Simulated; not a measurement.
# From PBEsol to G0W0: SnO2 (1T monolayer)

Aim: the quasiparticle gap of SnO2 (1T monolayer), starting from PBEsol.

Main program and level: unnamed code; PBEsol, then G0W0 on it, plane waves, PAW.

### 1. The structure

The cell holds 3 atoms: 1 Sn and 2 O. Cell: a = 3.191 Å, b = 3.191 Å, c = 27.200 Å, α = 90.0°, β = 90.0°, γ = 120.0°. Vacuum lies along c.

The structure was relaxed with PBEsol. The runs that relaxed it are not among those shown. The Coulomb interaction is cut off across the vacuum.

### 2. The PBEsol band structure

The cheap functional maps the bands first; the places of the edges decide which points the dearer methods must see.

This step: DFT, PBEsol, plane waves, PAW; PAW set soft_1.

File input.yaml:

```yaml
crystal:
  lattice:
    - [3.1913106965, 0.0, 0.0]
    - [-1.5956553482, 2.7637561345, 0.0]
    - [0.0, 0.0, 27.2]
  atoms:
    - { symbol: Sn, position: [0.0, 0.0, 0.5] }
    - { symbol: O, position: [0.3333333333, 0.6666666667, 0.5369635201] }
    - { symbol: O, position: [0.6666666667, 0.3333333333, 0.4630364799] }
  periodic: [true, true, false]
kpoints:
  mp_grid: { grid: [9, 9, 1] }
  band_path:
    path:
      - [0, 0, 0]
      - [0.5, 0, 0]
      - [0.3333333333333, 0.3333333333333, 0]
      - [0, 0, 0]
    npoints: 10
hamiltonian:
  xc: pbesol
  pseudopotentials: { kind: paw, paw: { folder: soft_1 }, xc_functional: pbe }
scf:
  occupations: { method: fermi_dirac, width: 0.02 }
  n_extra_bands: 5
output:
  eigenvalues: true
  write_density: true
  write_potential: true
  elf: true
  volumetric_format: npy
```

Launch:

```sh
> dft run input.yaml --threads 4 --pin off --max-ram 17510MiB --backend cpu --events-out ev --progress --plain --runs-dir out
```

Numbers of over 12 decimals in the logs are rounded to 6 here.

Log:

```text
scf.n_extra_bands = 5 over 13 filled bands (N_el = 26.0): the run solves 18 bands
Engine: dft, aarch64-unknown-linux-gnu
Pseudopotentials: kind: paw
Pseudopotential: Sn, paw, valence charge 14, recommended cutoff 420 eV (normal), soft_1/Sn.paw
Pseudopotential: O, paw, valence charge 6, recommended cutoff 420 eV (normal), soft_1/O.paw
Functional definition: PBEsol
  exchange = pbesol_x
  correlation = pbesol_c
Crystal: 3 atoms, lattice volume = 239.904 Å³
Basis set: ecut = 420 eV, 4759 PW (Γ)
Bands: 18, of which v1, the nominal top of the filled ones, is band 13 counted from 1 (12 counted from 0)
Symmetry: 12 space group operations
Space group: P-3m1 (ITA 164), of the structure as read, at distance tolerance 6.2e-5 Å
k-points: 12 of 81
Non-local potential: Sn, projectors of the file, l = 0: 2, l = 1: 2, l = 2: 2, l = 3: 1
Non-local potential: O, projectors of the file, l = 0: 2, l = 1: 2, l = 2: 1
PAW form: soft (Blöchl's): semilocal exchange-correlation on the pseudo side does not see the compensation charge
PAW frozen core: Sn, regenerated for the run's functional, and the local potential with it (the file was generated under x = pbe(κ = 0.804, μ = 0.219515), c = pbe(β = 0.066725))
PAW frozen core: O, regenerated for the run's functional, and the local potential with it (the file was generated under x = pbe(κ = 0.804, μ = 0.219515), c = pbe(β = 0.066725))
PAW one-centre angular grid: Sn, 590 points (default); XC on 64 Gauss nodes
PAW one-centre angular grid: O, 110 points (default); XC on 64 Gauss nodes
Initial density: superposition of atomic densities (neutral atoms: chi_scale 0, normalization atom)
Initial wavefunctions: pseudopotential atomic-orbital guess
Functional: x = pbesol(κ = 0.804, μ = 0.123457), c = pbesol(β = 0.046)
SCF iter   1: F=—  HF=-7073.687965 eV  |F-HF|=—  |Δ(HF+E_count)|=         —  Δρ=5.99e-2  dr2=9.17e0  ethr=3.10e-3  ⟨swp⟩=14.0  Hψ=2028  notcnv=0
preconditioner: auto → none  [insulator: Δε(μ)=4.438 eV  Ē_g=20.005 eV  σ=0.020 eV  W_gap=1.00  n_scr=16 (ndim 8)  ℏωp=12.2 eV  f_vac=0.798  D(μ)=0.00/eV (n_scr^D=0)  ε∞_Penn≈1.4]
SCF iter   2: F=—  HF=-7071.831676 eV  |F-HF|=—  |Δ(HF+E_count)|=    1.86e0  Δρ=4.28e-2  dr2=2.66e0  ethr=3.10e-3  ⟨swp⟩=5.5  Hψ=799  notcnv=0  defer=12
SCF iter   3: F=—  HF=-7071.090460 eV  |F-HF|=—  |Δ(HF+E_count)|=   7.41e-1  Δρ=9.77e-3  dr2=1.06e-1  ethr=3.10e-3  ⟨swp⟩=3.8  Hψ=634  notcnv=0  defer=12
SCF iter   4: F=—  HF=-7071.077599 eV  |F-HF|=—  |Δ(HF+E_count)|=   1.29e-2  Δρ=9.77e-4  dr2=1.71e-3  ethr=4.09e-4  ⟨swp⟩=3.8  Hψ=456  notcnv=0  defer=12
SCF iter   5: F=—  HF=-7071.076776 eV  |F-HF|=—  |Δ(HF+E_count)|=   8.23e-4  Δρ=3.31e-4  dr2=1.08e-4  ethr=6.56e-6  ⟨swp⟩=4.4  Hψ=622  notcnv=0  defer=12
SCF iter   6: F=—  HF=-7071.076775 eV  |F-HF|=—  |Δ(HF+E_count)|=   7.35e-7  Δρ=2.12e-4  dr2=5.83e-5  ethr=4.17e-7  ⟨swp⟩=2.9  Hψ=453  notcnv=0  defer=12
SCF iter   7: F=—  HF=-7071.076749 eV  |F-HF|=—  |Δ(HF+E_count)|=   2.63e-5  Δρ=6.17e-5  dr2=4.63e-6  ethr=2.24e-7  ⟨swp⟩=2.6  Hψ=402  notcnv=0  defer=12
SCF iter   8: F=—  HF=-7071.076747 eV  |F-HF|=—  |Δ(HF+E_count)|=   1.68e-6  Δρ=8.84e-6  dr2=1.33e-7  ethr=1.78e-8  ⟨swp⟩=2.6  Hψ=435  notcnv=0  defer=12
SCF iter   9: F=-7071.076747 eV  HF=-7071.076747 eV  |F-HF|=6.40e-10  |Δ(HF+E_count)|=   4.54e-8  Δρ=8.01e-7  dr2=1.00e-9  ethr=3.85e-10  ⟨swp⟩=16.4  Hψ=1118  notcnv=0
SCF 1 converged in 9 iterations: F = -7071.076747 eV  dr2 = 1.00e-9
  greatest PAW one-centre occupation: 0.996 electrons in one spin orbital (limit 2), on the Sn atom at site 0 (counted from 0), in its partial waves of l = 2
NSCF: frozen V_eff on 31 k-points
WARN: The output density's exchange-correlation potential varies sharply where the density is thin. Do not read a vacuum level from v_tot or v_xc, or from such a field of the output density. On a cell that repeats whose density bears no net charge and no dipole along the vacuum's axis use v_es (v_loc + v_h of the components); under efield.dipole_correction with no amplitude use v_es + v_field, which holds any externa [...]
SCF converged after 9 iterations
Free energy (F): -7071.076747 eV
Harris-Foulkes:  -7071.076747 eV  (|F-HF|=6.40e-10)
Internal energy: -7071.076747 eV  (E = F + TS)
E sigma→0 (E₀):  -7071.076747 eV
Fermi energy:    -6.980464 eV
--- Per-component energies (eV) ---
  E_band       = -505.223082
  E_kinetic    = 506.378021
  E_local      = -42023.279765  (includes V_loc(G=0)·N_el)
  E_nonlocal   = 252.487236
  E_hartree    = 20717.471462
  E_xc         = -265.193915
  E_vxc        = -260.956815  (∫ρ·V_xc dr)
  E_paw        = -4613.332566  (= ΣΔE_a)
  E_vpaw       = -414.795525  (= ΣTr[D̂ρ^β])
  E_aug_tail   = 0.001861  (compensation charges beyond the density's cutoff)
  E_ewald      = 18354.035504
  E_core_change = 0.355415  (= ΣΔE_core)
  E_smearing   = -0.000000  (= −TS)
  E_closure    = 0.000000  (closes the sum)
  Σ components = -7071.076747   (vs F -7071.076747, Δ=0.00e0)
--- Band table (eV; the first three rows and the last of 12) ---
  k-point 0: bands = [... 9 lower, -9.5918, -9.0955, -9.0955, -9.0143, -5.6039, -2.5698, -0.1656 (-0.1815°), -0.1552, ... 1 higher]
  k-point 1: bands = [... 9 lower, -9.9017, -9.4443, -8.9679, -8.7273, -5.0058, -2.1284, 0.0369 (0.0250°), 0.0841, ... 1 higher]
  k-point 2: bands = [... 9 lower, -10.4670, -9.6770, -8.8433, -8.5978, -3.8556, -1.3228, 0.4742 (0.4727°), 0.8343, ... 1 higher]
  k-point 11: bands = [... 9 lower, -12.0165, -11.0427, -8.5486, -8.5486, -1.8729, 1.5980, 2.0405, 2.0405, ... 1 higher]
  ° read free of the cell's end (the report's vacuum.weakly_bound_levels)
```

It took 2.4 s on 4 threads of Arm Neoverse V1, shared host; peak memory 0.56 GiB; 8.4 s of CPU time.

This step gave:

- filled bands: 13
- gap: 2.796 eV
- valence top at: k = (0.233, 0.233, 0.000)
- conduction bottom at: Γ
- least direct gap: 3.397 eV
- cell height: 27.2 Å
- thickness between outer atoms: 2.011 Å
- ionisation potential (top face): 8.399 eV
- electron affinity (top face): 5.604 eV

The gap is indirect, with the least direct gap 0.60 eV higher.

Electronic bands along the path, in eV, zero at the top of the highest nominally filled band:

```
  point  band 10  band 11  band 12  band 13  band 14  band 15  band 16  band 17
      Γ    -1.19    -0.70    -0.70    -0.61     2.80     5.83     8.23     8.24
halfway    -2.21    -1.30    -0.42    -0.18     4.81     7.21     9.00     9.49
      M    -2.96    -1.21    -0.36    -0.12     5.62     7.52    10.59    11.68
halfway    -3.37    -1.80    -0.37    -0.04     6.10     8.48    10.51    11.58
      K    -3.62    -2.64    -0.15    -0.15     6.53    10.00    10.44    10.44
halfway    -2.50    -1.20    -0.67    -0.10     5.23     7.87     8.87     9.92
      Γ    -1.19    -0.70    -0.70    -0.61     2.80     5.83     8.23     8.24
```

Valence density in the ca plane at fractional y = 0.000, with atoms of Sn within 0.2 Å of it. It is the smooth field of the valence electrons, not physical close to the nuclei.

Ten steps, logarithmic in the rise over the least value, from '0' (0 e/Å³) to '9' (11 e/Å³), each cell a mean:
```
00000000000000000000147997310000000000000000
00000000000000000001135664210000000000000000
00000000000000000001233333221000000000000000
00000000000000000001232223321000000000000000
00000000000000000001232223321000000000000000
00000000000000000001223443221000000000000000
00000000000000000000136886310000000000000000
00000000000000000000148997410000000000000000
```
Columns run along c (16.0 Å, from fractional 0.19 to 0.78 of the cell), rows up along a (3.2 Å). Atoms in or near the plane, at fractional coordinates: Sn at (0.50, 0.00).

ELF in the ca plane at fractional y = 0.000, with atoms of Sn within 0.2 Å of it. It is the smooth field of the valence electrons, not physical close to the nuclei.

Ten even steps from '0' (0.00) to '9' (0.59), each cell a mean:
```
00000000000000000001231002310000000000000000
00000000000000000012333223331000000000000000
00000000000000000135764234675310000000000000
00000000000000000258995226998520000000000000
00000000000000000247985225897410000000000000
00000000000000000023543333453100000000000000
00000000000000000001232112321000000000000000
00000000000000000000231001310000000000000000
```
Columns run along c (16.0 Å, from fractional 0.19 to 0.78 of the cell), rows up along a (3.2 Å). Atoms in or near the plane, at fractional coordinates: Sn at (0.50, 0.00).

### 3. The quasiparticle correction

Now the one-shot GW correction: screening in the RPA, then the self-energy of the levels asked for. This step takes PAW set soft_1 files.

This step: G0W0 on PBEsol, plane waves, PAW; PAW set soft_1.

input.yaml, the sections that differ from step 2:

```yaml
kpoints:
  mp_grid: { grid: [6, 6, 1] }
scf:
  occupations: { method: fixed }
  convergence: { dr2_threshold: 1.0e-10 }
gw:
  n_empty_bands: 465
  ecut_chi: 90.0
  qp_bands: [v2, c2]
  qp_kpoints: band_edges
  screening: { model: contour_deformation }
# crystal, hamiltonian: as in step 2
# output: removed
```

Log:

```text
[...]
Crystal: 3 atoms, lattice volume = 239.904 Å³
Basis set: ecut = 420 eV, 4759 PW (Γ)
Bands: 17, of which v1, the nominal top of the filled ones, is band 13 counted from 1 (12 counted from 0)
Symmetry: 12 space group operations
[...]
k-points: 7 of 36
[...]
SCF iter   1: F=—  HF=-7073.686852 eV  |F-HF|=—  |Δ(HF+E_count)|=         —  Δρ=6.00e-2  dr2=9.20e0  ethr=3.10e-3  ⟨swp⟩=6.9  Hψ=730  notcnv=0  defer=11
[...]
SCF iter  10: F=-7071.076332 eV  HF=-7071.076332 eV  |F-HF|=4.73e-11  |Δ(HF+E_count)|=  1.79e-10  Δρ=8.17e-8  dr2=1.24e-11  ethr=1.00e-12  ⟨swp⟩=18.0  Hψ=916  notcnv=0
SCF 1 converged in 10 iterations: F = -7071.076332 eV  dr2 = 1.24e-11
[...]
NSCF: frozen V_eff on 7 k-points
G₀W₀ screening: q 1/7
[... further progress lines ...]
SCF converged after 10 iterations
Free energy (F): -7071.076332 eV
[...]
Internal energy: -7071.076332 eV  (E = F + TS)
E sigma→0 (E₀):  -7071.076332 eV
Fermi energy:    -8.422911 eV
[...]
--- Band table (eV; the first three rows and the last of 7) ---
  k-point 0: bands = [... 9 lower, -9.5906, -9.0944, -9.0944, -9.0135, -5.6032, -2.5690, -0.1655, -0.1550]
  k-point 1: bands = [... 9 lower, -10.1737, -9.5852, -8.8953, -8.6514, -4.4384, -1.7047, 0.2463, 0.3979]
  k-point 2: bands = [... 9 lower, -10.9975, -9.6896, -8.7804, -8.5327, -3.0082, -1.0296, 1.1852, 1.9841]
  k-point 6: bands = [... 9 lower, -12.0156, -11.0417, -8.5476, -8.5476, -1.8720, 1.5988, 2.0414, 2.0414]
--- G₀W₀: contour deformation, 6 samples at zero and on the imaginary axis and 3 off it, 36 q-points, 465 empty bands' worth ---
  eigenvalues of the whole cell's RPA ε∞ on this k-mesh (on a slab, of 1 + 4πα/V) = 1.1044, 1.5857, 1.5857; static W/v taken at q = 0 is 0.752406
  bands read: the sum over 478 bands ends inside a degenerate multiplet in 1 slot, whose members it reads at an even weight; the widest, k=6: bands 478 to 479 (counted from 1) at 1/2 each
  gw.qp_kpoints: band_edges: 7 of 7 stored k-points solved, in 1 pass; an edge of the gap read off the rows below is read off those points alone
    ik  band        ε_KS         Σx   Σc(E_QP)       V_xc       Z   E_QP_lin       E_QP  E_QP is
     0    12     -9.0944   -26.5356     3.9714   -21.5327  0.7564   -10.1454   -10.1259  root
     0    13     -9.0135   -24.1482     4.4640   -18.4845  0.7439   -10.2475   -10.2131  root
     0    14     -5.6032   -13.3755    -2.3831   -17.0463  0.8197    -4.3010    -4.3156  root
     0    15     -2.5690    -9.5713    -3.2184   -14.1450  0.8290    -1.1922    -1.2138  root
     1    12     -8.8953   -26.2851     3.9299   -21.3580  0.7574    -9.9099    -9.8925  root
     1    13     -8.6514   -25.5274     4.5664   -19.8267  0.7453    -9.8132    -9.7856  root
     1    14     -4.4384   -14.3561    -2.6759   -18.5571  0.8075    -2.8862    -2.9134  root
     1    15     -1.7047    -9.1917    -3.4006   -13.9794  0.8226    -0.2935    -0.3177  root
     2    12     -8.7804   -26.2962     3.9234   -21.3677  0.7584    -9.8029    -9.7854  root
     2    13     -8.5327   -25.9961     4.6636   -20.1874  0.7448    -9.7061    -9.6778  root
     2    14     -3.0082   -14.6360    -3.3963   -19.8408  0.7966    -1.1487    -1.1997  root
     2    15     -1.0296    -7.5969    -3.7367   -12.6802  0.8304     0.3426     0.3170  root
     3    12     -8.7540   -26.3355     3.9274   -21.3946  0.7587    -9.7851    -9.7674  root
     3    13     -8.5218   -26.2005     4.6489   -20.3971  0.7456    -9.7053    -9.6762  root
     3    14     -2.7773   -13.6862    -3.5894   -19.0942  0.8051    -0.9080    -0.9587  root
     3    15     -0.8817    -8.4360    -3.8608   -13.7412  0.8223     0.5891     0.5628  root
     4    12     -9.0720   -25.6786     4.2018   -20.3663  0.7515   -10.2081   -10.1826  root
     4    13     -8.4997   -25.9375     4.6300   -20.1770  0.7454    -9.6572    -9.6302  root
     4    14     -3.1658   -14.9479    -3.2570   -19.9875  0.7940    -1.3340    -1.3832  root
     4    15     -0.5331    -8.2396    -3.6354   -13.2564  0.8141     0.8698     0.8483  root
     5    12     -8.8386   -25.8984     4.3359   -20.4482  0.7499    -9.9785    -9.9528  root
     5    13     -8.4229   -26.3119     4.5898   -20.6006  0.7471    -9.5704    -9.5445  root
     5    14     -2.3619   -14.6348    -3.7106   -20.2653  0.7913    -0.3778    -0.4421  root
     5    15      0.0317    -8.7305    -3.9912   -14.2258  0.8118     1.5705     1.5357  root
     6    12     -8.5476   -26.1851     4.5255   -20.5370  0.7477    -9.6963    -9.6702  root
     6    13     -8.5476   -26.1851     4.5255   -20.5370  0.7477    -9.6963    -9.6702  root
     6    14     -1.8720   -15.1059    -3.9145   -21.0335  0.7808     0.2163     0.1412  root
     6    15      1.5988    -8.5745    -4.4944   -14.6396  0.7760     3.1809     3.1695  root
```

It took 2.3 min on 4 threads; peak memory 2.3 GiB.

Numbers from this step:

```yaml
bands_summed: 478
plane_waves_in_the_screening_matrix: 505
q_points_in_the_mesh: 36
g0w0_gap_on_the_mesh: 5.229 eV
k_of_the_valence_top: 0.1667, 0.3333, 0
k_of_the_conduction_bottom: 0, 0, 0
starting_gap_on_the_mesh: 2.820 eV
z_at_the_valence_top: 0.7471
z_at_the_conduction_bottom: 0.8197
least_direct_g0w0_gap_on_the_computed_points: 5.810 eV
```

The gap on the mesh goes from 2.82 eV to 5.23 eV, a correction of +2.41 eV. Between the two edge states, bare exchange in place of the xc potential would open the gap by 9.38 eV, and correlation takes back 6.97 eV. The start differs from the 2.80 eV found before because this mesh misses an edge.

[end of part 1 of 2]

[Paths, hosts, dates, memory and timing lines, banners, echoed tables and standing remarks are left out of the program output.]

[Logs are printed without paths, hosts, clocks, repeated set-up lines and the standing remarks that a program may print on its own settings, such as how far it seeks lower states.]

[Runs of the session that timed out or met a known fault of the program may be left out.]

[Cells called generated may have been cut or substituted from an entry of the Crystallography Open Database or the Materials Project.]

[Hosts, paths, dates, database ids (printed as entryN), source tags and the programs' standing remarks are cut or masked in the printed files.]
